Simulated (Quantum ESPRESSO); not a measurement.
# λ and ρ(T) of Pt (Fm-3m) from pw.x, ph.x and EPW, part 2 of 5

Wanted: λ, Tc and ρ(T) of Pt (Fm-3m) from Quantum ESPRESSO and EPW.

Quantum ESPRESSO 7.5; DFT PBE, scalar-relativistic, plane waves, PseudoDojo 0.4.1 norm-conserving pseudopotentials.

So far. Step 2 (Relaxation): The volume ends at 15.60 Å³ an atom, +3.5 % from the start. Step 3 (Ground state): The Fermi level lies at 22.56 eV and the pressure is 0.067 GPa.

## Step 4: Phonons on the coarse mesh

ph.x gives the dynamical matrices and the changes of the potential on a coarse q mesh, which EPW interpolates.

The input, ph.in:

```
phonons
&inputph
   prefix = 'x'
   outdir = './tmp'
   tr2_ph = 1.0d-14
   fildyn = 'x.dyn'
   fildvscf = 'dvscf'
   ldisp = .true.
   nq1 = 4
   nq2 = 4
   nq3 = 4
   alpha_mix(1) = 0.5
   amass(1) = 195.084
/
```

The run is started by

```
$ OMP_NUM_THREADS=1 mpirun -n 8 ph.x -nk 8 -in ph.in > ph.out
```

Output:

```text
[banner, memory and clock lines left out]
Program PHONON v.7.5

     ./tmp/x.save/

     IMPORTANT: XC functional enforced from input :
     Exchange-correlation= PBE
                           (   1   4   3   4   0   0   0)
     Any further DFT definition will be discarded
     Please, verify this is what you really want

     G-vector sticks info

     Reading collected, re-writing distributed wavefunctions in ./tmp/

     Dynamical matrices for ( 4, 4, 4)  uniform grid of q-points
     (   8 q-points):
       N         xq(1)         xq(2)         xq(3)
       1   0.000000000   0.000000000   0.000000000
       2   0.176776695   0.176776695  -0.176776695
       3  -0.353553391  -0.353553391   0.353553391
       4   0.353553391   0.000000000   0.000000000
       5  -0.176776695  -0.530330086   0.530330086
       6   0.000000000  -0.353553391   0.353553391
       7  -0.707106781   0.000000000   0.000000000
       8  -0.707106781   0.353553391   0.000000000

     Number and degeneracy of irreps per q-point
       N         xq(1)         xq(2)         xq(3)   N irreps
       1   0.000000000   0.000000000   0.000000000       1
        3
       2   0.176776695   0.176776695  -0.176776695       2
        1   2
       3  -0.353553391  -0.353553391   0.353553391       2
        1   2
       4   0.353553391   0.000000000   0.000000000       2
        1   2
       5  -0.176776695  -0.530330086   0.530330086       3
     No degeneracy
       6   0.000000000  -0.353553391   0.353553391       3
     No degeneracy
       7  -0.707106781   0.000000000   0.000000000       2
        1   2
       8  -0.707106781   0.353553391   0.000000000       2
        1   2

     Saving dvscf to file. Distribute only q points, not irreducible representations.

     Calculation of q =    0.0000000   0.0000000   0.0000000

     phonons

     bravais-lattice index     =            0
     lattice parameter (alat)  =       5.3005  a.u.
     unit-cell volume          =     105.3034 (a.u.)^3
     number of atoms/cell      =            1
     number of atomic types    =            1
     kinetic-energy cut-off    =      84.0000  Ry
     charge density cut-off    =     336.0000  Ry
     convergence threshold     =      1.0E-14
     beta                      =       0.5000
     number of iterations used =            4
     Exchange-correlation= PBE
                           (   1   4   3   4   0   0   0)

     celldm(1)=    5.30053  celldm(2)=    0.00000  celldm(3)=    0.00000
     celldm(4)=    0.00000  celldm(5)=    0.00000  celldm(6)=    0.00000

     crystal axes: (cart. coord. in units of alat)
               a(1) = (  0.0000  0.7071  0.7071 )
               a(2) = (  0.7071  0.0000  0.7071 )
               a(3) = (  0.7071  0.7071  0.0000 )

     reciprocal axes: (cart. coord. in units 2 pi/alat)
               b(1) = ( -0.7071  0.7071  0.7071 )
               b(2) = (  0.7071 -0.7071  0.7071 )
               b(3) = (  0.7071  0.7071 -0.7071 )

     Atoms inside the unit cell:

     Cartesian axes

     site n.  atom      mass           positions (alat units)
        1  Pt    195.0840   tau(    1) = (    0.00000    0.00000    0.00000  )

     Computing dynamical matrix for
                    q = (   0.0000000   0.0000000   0.0000000 )

     49 Sym.Ops. (with q -> -q+G )

     G cutoff =  239.1210  (  10969 G-vectors)     FFT grid: ( 32, 32, 32)

     number of k points=    72  Marzari-Vanderbilt smearing, width (Ry)=  0.0200

     PseudoPot. # 1 for Pt read from file:
     ./pseudo/Pt.upf
     Pseudo is Norm-conserving + core correction, Zval = 18.0
     Using radial grid of 1374 points,  8 beta functions with:
                l(1) =   0
                l(2) =   0
                l(3) =   1
                l(4) =   1
                l(5) =   2
                l(6) =   2
                l(7) =   3
                l(8) =   3

     Mode symmetry, O_h (m-3m)  point group:

     Atomic displacements:
     There are    1 irreducible representations

     Representation     1      3 modes -  To be done

     Alpha used in Ewald sum =   2.8000

     Representation #   1 modes #   1   2   3

     Self-consistent Calculation

     Pert. #  1: Fermi energy shift (Ry) =     4.3082E-27    -1.4302E-37
     Pert. #  2: Fermi energy shift (Ry) =    -5.3853E-27     1.3714E-37
     Pert. #  3: Fermi energy shift (Ry) =    -2.1541E-26    -1.5673E-38

      thresh= 1.000E-02 alpha_mix =  0.500 |ddv_scf|^2 =  1.016E-05

     Pert. #  1: Fermi energy shift (Ry) =    -5.6007E-26    -6.1224E-40
     Pert. #  2: Fermi energy shift (Ry) =     4.3082E-27    -1.0523E-39
     Pert. #  3: Fermi energy shift (Ry) =    -2.3695E-26     4.8979E-40

      thresh= 3.188E-04 alpha_mix =  0.500 |ddv_scf|^2 =  2.040E-07

     Pert. #  1: Fermi energy shift (Ry) =    -3.1773E-26     3.0612E-41
     Pert. #  2: Fermi energy shift (Ry) =     9.3704E-26    -1.7219E-40
     Pert. #  3: Fermi energy shift (Ry) =     2.6926E-26     0.0000E+00

      thresh= 4.517E-05 alpha_mix =  0.500 |ddv_scf|^2 =  4.039E-09

     Pert. #  1: Fermi energy shift (Ry) =    -1.2925E-26     6.3137E-41
     Pert. #  2: Fermi energy shift (Ry) =    -7.0009E-26    -2.2959E-41
     Pert. #  3: Fermi energy shift (Ry) =    -3.2312E-27    -3.8265E-41

      thresh= 6.355E-06 alpha_mix =  0.500 |ddv_scf|^2 =  4.949E-11

     Pert. #  1: Fermi energy shift (Ry) =     1.2763E-25    -1.1958E-42
     Pert. #  2: Fermi energy shift (Ry) =    -8.8319E-26    -3.3482E-42
     Pert. #  3: Fermi energy shift (Ry) =     4.9545E-26    -1.1958E-42

      thresh= 7.035E-07 alpha_mix =  0.500 |ddv_scf|^2 =  6.563E-13

     Pert. #  1: Fermi energy shift (Ry) =     4.6313E-26     6.5768E-43
     Pert. #  2: Fermi energy shift (Ry) =     2.1541E-26     2.9894E-42
     Pert. #  3: Fermi energy shift (Ry) =    -2.5849E-26    -1.4349E-42

      thresh= 8.101E-08 alpha_mix =  0.500 |ddv_scf|^2 =  5.858E-14

     Pert. #  1: Fermi energy shift (Ry) =    -9.4243E-26     3.5275E-42
     Pert. #  2: Fermi energy shift (Ry) =     6.3546E-26     4.9027E-42
     Pert. #  3: Fermi energy shift (Ry) =    -4.6313E-26     7.1746E-43

      thresh= 2.420E-08 alpha_mix =  0.500 |ddv_scf|^2 =  3.132E-16

     End of self-consistent calculation

     Convergence has been achieved

     Number of q in the star =    1
     List of q in the star:
          1   0.000000000   0.000000000   0.000000000

     Diagonalizing the dynamical matrix

     q = (    0.000000000   0.000000000   0.000000000 )

 **************************************************************************
     freq (    1) =       0.094455 [THz] =       3.150689 [cm-1]
     freq (    2) =       0.094455 [THz] =       3.150689 [cm-1]
[...]
thresh= 6.338E-06 alpha_mix =  0.500 |ddv_scf|^2 =  9.826E-11

      thresh= 9.913E-07 alpha_mix =  0.500 |ddv_scf|^2 =  3.968E-12

      thresh= 1.992E-07 alpha_mix =  0.500 |ddv_scf|^2 =  2.150E-14

      thresh= 1.466E-08 alpha_mix =  0.500 |ddv_scf|^2 =  3.220E-15

     End of self-consistent calculation

     Convergence has been achieved

     Representation #   2 modes #   2   3

     Self-consistent Calculation

      thresh= 1.000E-02 alpha_mix =  0.500 |ddv_scf|^2 =  5.632E-05

[...]
End of self-consistent calculation

     Convergence has been achieved

     Number of q in the star =    3
     List of q in the star:
          1  -0.707106781   0.000000000   0.000000000
          2   0.000000000   0.000000000  -0.707106781
          3   0.000000000  -0.707106781   0.000000000

     Diagonalizing the dynamical matrix

     q = (   -0.707106781   0.000000000   0.000000000 )

 **************************************************************************
     freq (    1) =       3.659211 [THz] =     122.058149 [cm-1]
     freq (    2) =       3.659211 [THz] =     122.058149 [cm-1]
     freq (    3) =       5.398085 [THz] =     180.060720 [cm-1]
 **************************************************************************

     Mode symmetry, D_4h(4/mmm) point group:

     freq (   1-   2) =        122.1  [cm-1]   --> E_u  X_5' M_5'
     freq (   3-   3) =        180.1  [cm-1]   --> A_2u X_4' M_4'

     Calculation of q =   -0.7071068   0.3535534   0.0000000

     G-vector sticks info

     Title:
     phonons

     bravais-lattice index     =            0
     lattice parameter (alat)  =       5.3005  a.u.
     unit-cell volume          =     105.3034 (a.u.)^3
     number of atoms/cell      =            1
     number of atomic types    =            1
     number of electrons       =        18.00
     number of Kohn-Sham states=           13
     kinetic-energy cutoff     =      84.0000  Ry
     charge density cutoff     =     336.0000  Ry
     Exchange-correlation= PBE
                           (   1   4   3   4   0   0   0)

     celldm(1)=   5.300528  celldm(2)=   0.000000  celldm(3)=   0.000000
     celldm(4)=   0.000000  celldm(5)=   0.000000  celldm(6)=   0.000000

     crystal axes: (cart. coord. in units of alat)
               a(1) = (   0.000000   0.707107   0.707107 )
               a(2) = (   0.707107   0.000000   0.707107 )
               a(3) = (   0.707107   0.707107   0.000000 )

     reciprocal axes: (cart. coord. in units 2 pi/alat)
               b(1) = ( -0.707107  0.707107  0.707107 )
               b(2) = (  0.707107 -0.707107  0.707107 )
               b(3) = (  0.707107  0.707107 -0.707107 )

     PseudoPot. # 1 for Pt read from file:
     ./pseudo/Pt.upf
     Pseudo is Norm-conserving + core correction, Zval = 18.0
     Using radial grid of 1374 points,  8 beta functions with:
[...]
atomic species   valence    mass     pseudopotential
     Pt               18.00   195.08400     Pt( 1.00)

     48 Sym. Ops., with inversion, found

   Cartesian axes

     site n.     atom                  positions (alat units)
         1        Pt     tau(   1) = (   0.0000000   0.0000000   0.0000000  )

     number of k points=   524  Marzari-Vanderbilt smearing, width (Ry)=  0.0200

     Number of k-points >= 100: set verbosity='high' to print them.

     Dense  grid:    10969 G-vectors     FFT dimensions: (  32,  32,  32)

     The potential is recalculated from file :
     ./tmp/_ph0/x.q_8/x.save/charge-density

     Starting wfcs are   10 atomic +    3 random wfcs

     Band Structure Calculation
     Davidson diagonalization with overlap

     ethr =  5.56E-11,  avg # of iterations = 14.2

     End of band structure calculation

     Number of k-points >= 100: set verbosity='high' to print the bands.

     the Fermi energy is    22.5591 ev

     Writing config to output data dir ./tmp/_ph0/x.q_8/x.save/ :
     XML data file

     phonons

     bravais-lattice index     =            0
     lattice parameter (alat)  =       5.3005  a.u.
     unit-cell volume          =     105.3034 (a.u.)^3
     number of atoms/cell      =            1
     number of atomic types    =            1
     kinetic-energy cut-off    =      84.0000  Ry
     charge density cut-off    =     336.0000  Ry
     convergence threshold     =      1.0E-14
     beta                      =       0.5000
     number of iterations used =            4
     Exchange-correlation= PBE
                           (   1   4   3   4   0   0   0)

     celldm(1)=    5.30053  celldm(2)=    0.00000  celldm(3)=    0.00000
     celldm(4)=    0.00000  celldm(5)=    0.00000  celldm(6)=    0.00000

     crystal axes: (cart. coord. in units of alat)
               a(1) = (  0.0000  0.7071  0.7071 )
               a(2) = (  0.7071  0.0000  0.7071 )
               a(3) = (  0.7071  0.7071  0.0000 )

     reciprocal axes: (cart. coord. in units 2 pi/alat)
               b(1) = ( -0.7071  0.7071  0.7071 )
               b(2) = (  0.7071 -0.7071  0.7071 )
               b(3) = (  0.7071  0.7071 -0.7071 )

     Atoms inside the unit cell:

     Cartesian axes

     site n.  atom      mass           positions (alat units)
        1  Pt    195.0840   tau(    1) = (    0.00000    0.00000    0.00000  )

     Computing dynamical matrix for
                    q = (  -0.7071068   0.3535534   0.0000000 )

      8 Sym.Ops. (no q -> -q+G )

     G cutoff =  239.1210  (  10969 G-vectors)     FFT grid: ( 32, 32, 32)

     number of k points=   524  Marzari-Vanderbilt smearing, width (Ry)=  0.0200

     PseudoPot. # 1 for Pt read from file:
     ./pseudo/Pt.upf
     Pseudo is Norm-conserving + core correction, Zval = 18.0
     Using radial grid of 1374 points,  8 beta functions with:
                l(1) =   0
                l(2) =   0
                l(3) =   1
                l(4) =   1
                l(5) =   2
                l(6) =   2
                l(7) =   3
                l(8) =   3

     Mode symmetry, D_2d (-42m) point group:

     Atomic displacements:
     There are    2 irreducible representations

     Representation     1      1 modes -  To be done

     Representation     2      2 modes -  To be done

     Alpha used in Ewald sum =   2.8000

     Representation #   1 mode #   1

     Self-consistent Calculation

[...]
End of self-consistent calculation

     Convergence has been achieved

     Representation #   2 modes #   2   3

     Self-consistent Calculation

      thresh= 1.000E-02 alpha_mix =  0.500 |ddv_scf|^2 =  1.838E-04

      thresh= 1.356E-03 alpha_mix =  0.500 |ddv_scf|^2 =  1.472E-05

      thresh= 3.837E-04 alpha_mix =  0.500 |ddv_scf|^2 =  4.220E-08

      thresh= 2.054E-05 alpha_mix =  0.500 |ddv_scf|^2 =  2.138E-09

      thresh= 4.623E-06 alpha_mix =  0.500 |ddv_scf|^2 =  1.299E-11

      thresh= 3.605E-07 alpha_mix =  0.500 |ddv_scf|^2 =  1.393E-12

      thresh= 1.180E-07 alpha_mix =  0.500 |ddv_scf|^2 =  2.435E-14

      thresh= 1.560E-08 alpha_mix =  0.500 |ddv_scf|^2 =  3.952E-16

     End of self-consistent calculation

     Convergence has been achieved

     Number of q in the star =    6
     List of q in the star:
          1  -0.707106781   0.353553391  -0.000000000
          2   0.707106781   0.000000000   0.353553391
          3   0.707106781   0.000000000  -0.353553391
          4   0.707106781  -0.353553391   0.000000000
          5   0.353553391   0.000000000  -0.707106781
          6  -0.353553391  -0.000000000   0.707106781

     Diagonalizing the dynamical matrix

     q = (   -0.707106781   0.353553391   0.000000000 )

 **************************************************************************
     freq (    1) =       2.951867 [THz] =      98.463688 [cm-1]
     freq (    2) =       4.352757 [THz] =     145.192337 [cm-1]
     freq (    3) =       4.352757 [THz] =     145.192337 [cm-1]
 **************************************************************************

     Mode symmetry, D_2d (-42m) point group:

     freq (   1-   1) =         98.5  [cm-1]   --> B_2  X_3  W_2
     freq (   2-   3) =        145.2  [cm-1]   --> E    X_5  W_3
```

The job ended after 19 min (8 MPI ranks of Arm Neoverse N1, shared host; 2.6 h of CPU time).

This step gave:

```
lowest frequency off the zone centre                                            : 50.86 cm⁻¹
largest magnitude of the acoustic modes at the zone centre, before the sum rule : 3.151 cm⁻¹
```

Frequencies at the irreducible wavevectors:

```csv
q1,q2,q3,star,mode 1 (cm⁻¹),mode 2 (cm⁻¹),mode 3 (cm⁻¹)
0,0,0,1,3.2,3.2,3.2
0,0,0.25,8,50.9,50.9,126
0,0,0.5,4,88.7,88.7,185.9
0,0.25,0.25,6,73.3,73.3,128.9
0,0.25,0.5,24,102.5,106.4,168.5
0,0.25,-0.25,12,70.3,107,158.3
0,0.5,0.5,3,122.1,122.1,180.1
0.25,0.5,-0.25,6,98.5,145.2,145.2
```

The lowest mode off the zone centre lies at 50.9 cm⁻¹ and the highest of all solved modes at 186 cm⁻¹, so the solved wavevectors are stable. The acoustic modes at the centre lie within 3.2 cm⁻¹ of zero before the sum rule is imposed.

## Step 5: Bands for the check

Bands on a path serve later as the test of the Wannier interpolation; inside the frozen window, points that lie on the coarse mesh match by construction, and those between them test it.

The input, bands.in:

```
&control
   calculation = 'bands'
   prefix = 'x'
   outdir = './tmp'
   pseudo_dir = './pseudo'
   verbosity = 'high'
/
&system
   ibrav = 0
   nat = 1
   ntyp = 1
   ecutwfc = 84.0
   occupations = 'smearing'
   smearing = 'mv'
   degauss = 0.02
   nbnd = 32
/
&electrons
   conv_thr = 1.0d-10
/
ATOMIC_SPECIES
 Pt    195.0840  Pt.upf
CELL_PARAMETERS angstrom
     0.000000000    1.983376800    1.983376800
     1.983376800    0.000000000    1.983376800
     1.983376800    1.983376800    0.000000000
ATOMIC_POSITIONS crystal
 Pt     0.000000000   0.000000000   0.000000000
K_POINTS crystal
45
 0.37500000 0.37500000 0.75000000 0.02222222
 0.35000000 0.35000000 0.70000000 0.02222222
 0.32500000 0.32500000 0.65000000 0.02222222
 0.30000000 0.30000000 0.60000000 0.02222222
[the list of k-points goes on]
```

The run is started by

```
$ OMP_NUM_THREADS=1 mpirun -n 8 pw.x -nk 8 -in bands.in > bands.out
```

Output:

```text
[banner, memory and clock lines left out]
[...]
number of Kohn-Sham states=           32
```

Elapsed: 5.5 s, on 8 MPI ranks; 43 s of CPU time.

## Step 6: States on the coarse mesh

Wannier functions need the states on a full uniform k mesh, and the couplings need it to be a multiple of the q mesh.

The input, nscf.in:

```
&control
   calculation = 'nscf'
   prefix = 'x'
   outdir = './tmp'
   pseudo_dir = './pseudo'
   verbosity = 'high'
/
&system
   ibrav = 0
   nat = 1
   ntyp = 1
   ecutwfc = 84.0
   occupations = 'smearing'
   smearing = 'mv'
   degauss = 0.02
   nbnd = 32
/
&electrons
   conv_thr = 1.0d-11
/
ATOMIC_SPECIES
 Pt    195.0840  Pt.upf
CELL_PARAMETERS angstrom
     0.000000000    1.983376800    1.983376800
     1.983376800    0.000000000    1.983376800
     1.983376800    1.983376800    0.000000000
ATOMIC_POSITIONS crystal
 Pt     0.000000000   0.000000000   0.000000000
K_POINTS crystal
512
 0.00000000 0.00000000 0.00000000 0.00195312
 0.00000000 0.00000000 0.12500000 0.00195312
 0.00000000 0.00000000 0.25000000 0.00195312
 0.00000000 0.00000000 0.37500000 0.00195312
[the list of k-points goes on]
```

The run is started by

```
$ OMP_NUM_THREADS=1 mpirun -n 8 pw.x -nk 8 -in nscf.in > nscf.out
```

Output:

```text
[banner, memory and clock lines left out]
[...]
number of Kohn-Sham states=           32
     the Fermi energy is    22.4831 ev
```

The job ended after 52 s (8 MPI ranks).

This step gave:

* Fermi energy: 22.48 eV

[end of part 2 of 5]

[The logs of pw.x and epw.x are selected lines.]

[Logs are printed without paths, hosts, clocks, repeated set-up lines and the standing remarks that a program may print on its own settings, such as how far it seeks lower states.]

[Hosts, paths, dates, database ids (printed as entryN), source tags and the programs' standing remarks are cut or masked in the printed files.]
